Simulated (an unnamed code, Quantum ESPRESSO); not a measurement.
# 2H-TaS2, 1 layer in an electric field, part 6 of 6

How does 2H-TaS2, 1 layer respond to a gate-like field without added charge?

Quantum ESPRESSO 7.5; plane-wave DFT, PBE, GBRV ultrasoft pseudopotentials; geometry and cross-check by the unnamed code with PAW datasets.

So far. Step 14 (Density by pp.x): The density integrates to 25.000 electrons, as the 25 of the input ask. Step 19 (Cross-check with the unnamed code: field 0.1 V/Å): At 0.1 V/Å the unnamed code's dipole is 0.0272 e Å against 0.0273 from pw.x.

## (22) Self-consistent run, with diagonalization = paro and nosym = True

How much does a setting matter? One run is repeated with a change.

Level of this step: plane-wave DFT, PBE, GBRV ultrasoft pseudopotentials (Quantum ESPRESSO 7.5).

f1.w0.in

```
&control
  prefix = 'f1.w0'
  outdir = './out'
  pseudo_dir = './pseudo'
  calculation = 'scf'
  tprnfor = .true.
  tefield = .true.
  dipfield = .true.
/
&system
  ibrav = 0
  nat = 3
  ntyp = 2
  ecutwfc = 40
  ecutrho = 200
  occupations = 'smearing'
  smearing = 'fd'
  degauss = 0.004
  edir = 3
  emaxpos = 0.97
  eopreg = 0.04
  eamp = 0.00194469
  nosym = .true.
/
&electrons
  conv_thr = 1e-09
  mixing_beta = 0.4
  electron_maxstep = 120
  mixing_mode = 'plain'
  diagonalization = 'paro'
/
ATOMIC_SPECIES
  S   32.0600  s_pbe_v1.4.uspp.F.UPF
  Ta  180.9479  ta_pbe_v1.uspp.F.UPF
CELL_PARAMETERS angstrom
  3.34080975271850 0.00000000000000 -0.00000000000000
  -1.67040487635925 2.89322611506503 0.00000000000000
  -0.00000000000000 0.00000000000000 20.48796024440000
ATOMIC_POSITIONS crystal
  S   0.333333333333 0.666666666667 0.423702288410
  Ta  -0.000000000000 -0.000000000000 0.499999997640
  S   0.333333333333 0.666666666667 0.576297713949
K_POINTS automatic
  12 12 1 0 0 0
```

On the command line:

```bash
OMP_NUM_THREADS=1 mpirun -n 4 pw.x -nk 4 -in f1.w0.in > f1.w0.out
```

The log of the run:

```text
[banner, memory and clock lines left out]
Program PWSCF v.7.5 starts
[citation notice left out]

[...]
bravais-lattice index     =            0
     lattice parameter (alat)  =       6.3132  a.u.
     unit-cell volume          =    1336.3784 (a.u.)^3
     number of atoms/cell      =            3
     number of atomic types    =            2
     number of electrons       =        25.00
     number of Kohn-Sham states=           17
     kinetic-energy cutoff     =      40.0000  Ry
     charge density cutoff     =     200.0000  Ry
     scf convergence threshold =      1.0E-09
     mixing beta               =       0.4000
     number of iterations used =            8  plain     mixing
     Exchange-correlation= SLA  PW   PBE  PBE
                           (   1   4   3   4   0   0   0)

[...]
PseudoPot. # 1 for S  read from file:
     ./pseudo/s_pbe_v1.4.uspp.F.UPF
     Pseudo is Ultrasoft + core correction, Zval =  6.0
     Generated by new atomic code, or converted to UPF format
     Using radial grid of  907 points,  6 beta functions with:
                l(1) =   0
                l(2) =   0
                l(3) =   1
                l(4) =   1
                l(5) =   2
                l(6) =   2
     Q(r) pseudized with  8 coefficients,  rinner =    1.300   1.300   1.300
                                                       1.300   1.300

     PseudoPot. # 2 for Ta read from file:
     ./pseudo/ta_pbe_v1.uspp.F.UPF
     Pseudo is Ultrasoft + core correction, Zval = 13.0
     Generated by new atomic code, or converted to UPF format
     Using radial grid of  921 points,  7 beta functions with:
                l(1) =   0
                l(2) =   0
                l(3) =   1
                l(4) =   1
                l(5) =   2
                l(6) =   2
                l(7) =   3
     Q(r) pseudized with  6 coefficients,  rinner =    1.300   1.300   1.300
                                                       1.300   1.300   1.300
                                                       1.300

     atomic species   valence    mass     pseudopotential
     S                 6.00    32.06000     S ( 1.00)
     Ta               13.00   180.94790     Ta( 1.00)

     No symmetry found

[...]
number of k points=    74  Fermi-Dirac smearing, width (Ry)=  0.0040
[...]
Dense  grid:    63949 G-vectors     FFT dimensions: (  30,  30, 180)

     Smooth grid:    45617 G-vectors     FFT dimensions: (  25,  25, 160)

     Initial potential from superposition of free atoms

     starting charge      24.9988, renormalised to      25.0000

     negative rho (up, down):  9.116E-02 0.000E+00

     Adding external electric field

     Computed dipole along edir(3) :
        Dipole               -0.0000 Ry au,         -0.0000 Debye
        Dipole field         -0.0000 Ry au,

        E field amplitude [Ha a.u.]:  1.9447E-03
        Potential amp.        0.1446 Ry
        Total length         37.1680 bohr

     Starting wfcs are   21 randomized atomic wfcs

     Self-consistent Calculation

     iteration #  1     ecut=    40.00 Ry     beta= 0.40
     ParO style diagonalization
     ethr =  1.00E-02,  avg # of iterations =  5.4

     Threshold (ethr) on eigenvalues was too large:
     Diagonalizing with lowered threshold

     ParO style diagonalization
     ethr =  6.24E-04,  avg # of iterations =  2.2

     negative rho (up, down):  9.244E-02 0.000E+00

     Adding external electric field

     Computed dipole along edir(3) :
        Dipole                0.1594 Ry au,          0.4052 Debye
        Dipole field          0.0015 Ry au,

        E field amplitude [Ha a.u.]:  1.9447E-03
        Potential amp.        0.0331 Ry
        Total length         37.1680 bohr

     total energy              =    -190.27936337 Ry
     estimated scf accuracy    <       0.15702419 Ry

     iteration #  2     ecut=    40.00 Ry     beta= 0.40
     ParO style diagonalization
[...]
negative rho (up, down):  9.312E-02 0.000E+00

[...]
Dipole               -0.1306 Ry au,         -0.3320 Debye
[...]
E field amplitude [Ha a.u.]:  1.9447E-03
[...]
total energy              =    -190.27829134 Ry
     estimated scf accuracy    <       0.12624388 Ry

     iteration #  3     ecut=    40.00 Ry     beta= 0.40
     ParO style diagonalization
[...]
negative rho (up, down):  9.373E-02 0.000E+00

[...]
Dipole                0.0856 Ry au,          0.2177 Debye
[...]
E field amplitude [Ha a.u.]:  1.9447E-03
[...]
total energy              =    -190.29201267 Ry
     estimated scf accuracy    <       0.16921988 Ry

     iteration #  4     ecut=    40.00 Ry     beta= 0.40
     ParO style diagonalization
[...]
negative rho (up, down):  9.431E-02 0.000E+00

[...]
Dipole                0.0486 Ry au,          0.1236 Debye
[...]
E field amplitude [Ha a.u.]:  1.9447E-03
[...]
total energy              =    -190.30759812 Ry
     estimated scf accuracy    <       0.01921899 Ry

     iteration #  5     ecut=    40.00 Ry     beta= 0.40
     ParO style diagonalization
[...]
negative rho (up, down):  9.541E-02 0.000E+00

[...]
Dipole                0.0538 Ry au,          0.1367 Debye
[...]
E field amplitude [Ha a.u.]:  1.9447E-03
[...]
total energy              =    -190.30962994 Ry
     estimated scf accuracy    <       0.00102112 Ry

     iteration #  6     ecut=    40.00 Ry     beta= 0.40
     ParO style diagonalization
[...]
negative rho (up, down):  9.542E-02 0.000E+00

[...]
Dipole                0.0511 Ry au,          0.1299 Debye
[...]
E field amplitude [Ha a.u.]:  1.9447E-03
[...]
total energy              =    -190.30964183 Ry
     estimated scf accuracy    <       0.00016491 Ry

     iteration #  7     ecut=    40.00 Ry     beta= 0.40
     ParO style diagonalization
[...]
negative rho (up, down):  9.548E-02 0.000E+00

[...]
Dipole                0.0513 Ry au,          0.1303 Debye
[...]
E field amplitude [Ha a.u.]:  1.9447E-03
[...]
total energy              =    -190.30967135 Ry
     estimated scf accuracy    <       0.00000930 Ry

     iteration #  8     ecut=    40.00 Ry     beta= 0.40
     ParO style diagonalization
[...]
negative rho (up, down):  9.548E-02 0.000E+00

[...]
Dipole                0.0515 Ry au,          0.1308 Debye
[...]
E field amplitude [Ha a.u.]:  1.9447E-03
[...]
total energy              =    -190.30967267 Ry
     estimated scf accuracy    <       0.00000026 Ry

     iteration #  9     ecut=    40.00 Ry     beta= 0.40
     ParO style diagonalization
[...]
negative rho (up, down):  9.548E-02 0.000E+00

[...]
Dipole                0.0514 Ry au,          0.1306 Debye
[...]
E field amplitude [Ha a.u.]:  1.9447E-03
[...]
total energy              =    -190.30967271 Ry
     estimated scf accuracy    <       0.00000005 Ry

     iteration # 10     ecut=    40.00 Ry     beta= 0.40
     ParO style diagonalization
[...]
negative rho (up, down):  9.548E-02 0.000E+00

[...]
Dipole                0.0514 Ry au,          0.1306 Debye
[...]
E field amplitude [Ha a.u.]:  1.9447E-03
[...]
total energy              =    -190.30967272 Ry
     estimated scf accuracy    <          3.7E-09 Ry

     iteration # 11     ecut=    40.00 Ry     beta= 0.40
     ParO style diagonalization
[...]
negative rho (up, down):  9.548E-02 0.000E+00

[...]
Dipole                0.0514 Ry au,          0.1307 Debye
[...]
E field amplitude [Ha a.u.]:  1.9447E-03
[...]
End of self-consistent calculation

          k = 0.0000 0.0000 0.0000 (  5705 PWs)   bands (ev):

   -69.4378 -35.9110 -35.7993 -35.7993 -15.3482 -13.7996  -6.8894  -3.7862
    -3.7862  -2.8769  -2.6675  -2.6675  -0.3163   1.8808   1.8808   1.9776
     1.9776

          k = 0.0000 0.0962 0.0000 (  5725 PWs)   bands (ev):

   -69.4369 -35.9073 -35.8194 -35.8039 -15.2524 -13.7708  -6.7718  -4.0829
    -3.7003  -3.2932  -2.8228  -2.4508  -0.4183   1.8122   1.8306   1.9147
     2.0881

[...]
the Fermi energy is    -1.3447 ev

!    total energy              =    -190.30967272 Ry
     estimated scf accuracy    <          2.7E-10 Ry
     smearing contrib. (-TS)   =      -0.00168205 Ry
     internal energy E=F+TS    =    -190.30799067 Ry

     The total energy is F=E-TS. E is the sum of the following terms:
     one-electron contribution =    -957.54241719 Ry
     hartree contribution      =     478.18346203 Ry
     xc contribution           =     -59.14210969 Ry
     ewald contribution        =     348.19324935 Ry
     electric field correction =      -0.00017516 Ry

     convergence has been achieved in  11 iterations

     negative rho (up, down):  9.548E-02 0.000E+00

     Forces acting on atoms (cartesian axes, Ry/au):

     atom    1 type  1   force =    -0.00000001   -0.00000002   -0.00049120
     atom    2 type  2   force =     0.00000001    0.00000004    0.00097836
     atom    3 type  1   force =    -0.00000000   -0.00000002   -0.00048716

     Total force =     0.001198     Total SCF correction =     0.000073

[...]
```

Hardware: 4 MPI ranks of Intel Xeon Platinum 8259CL at 2.50GHz (Skylake/Cascade Lake), shared host.

Beside the run it was changed from:

```tsv
quantity	this run	unchanged run	difference
dipole along the normal (e·Å)	0.02721	0.02725	-4.2e-5
free energy (eV)	-2589.295	-2589.295	0
SCF iterations	11	8
```

The free energy moves by +0 meV an atom.

This run starts from superposed atoms, the unchanged one from a saved density, so their iteration counts don't compare.

The physical values in this table move by up to 0.15 %.

## (23) A check by hand

α = Δp/E = (0.02725 − (-0.00002)) e Å / 0.1 V/Å = 0.2727 e Å²/V; times e/(4πε₀) = 14.40 V Å this is 3.927 Å³. With A = 9.666 Å², 4πα/A = 5.106 Å.

## (24) Outcome

```
polarisability along the normal, a cell : 3.93 Å³
sheet polarisability 4πα/A              : 5.11 Å
dipole without a field                  : 0 e·Å
```

The sheet answers a field with a polarisability of 3.93 Å³ a cell, or 4πα/A = 5.11 Å (PBE, GBRV ultrasoft). In pw.x the dipole follows the field linearly over the range tried. A perfect conductor 5.11 Å thick would screen alike; the outer atoms lie 3.13 Å apart. At 0.1 V/Å the sheet takes 0.511 eV off the potential drop. Quantum ESPRESSO and the unnamed code give 3.927 and 3.917 Å³ for the polarisability (pw.x from 0 and 0.1 V/Å, the unnamed code from ±0.1 V/Å), which agree. The ions stay at their zero-field places, so this is the electrons' response alone. Without a field the sheet has no gap. Spin-orbit coupling is left out; depending on the atoms that carry the levels of interest, it can split and shift them by tenths of an eV to an eV or more. The runs have no spin polarisation although the electron count is odd.

[Logs are printed without paths, hosts, clocks, repeated set-up lines and the standing remarks that a program may print on its own settings, such as how far it seeks lower states.]

[Hosts, paths, dates, database ids (printed as entryN), source tags and the programs' standing remarks are cut or masked in the printed files.]

[Maps of the electrostatic potential energy from the unnamed code leave out the sawtooth potential of an applied field or a dipole correction, so their vacuum need not be flat; planar profiles and work functions include it.]
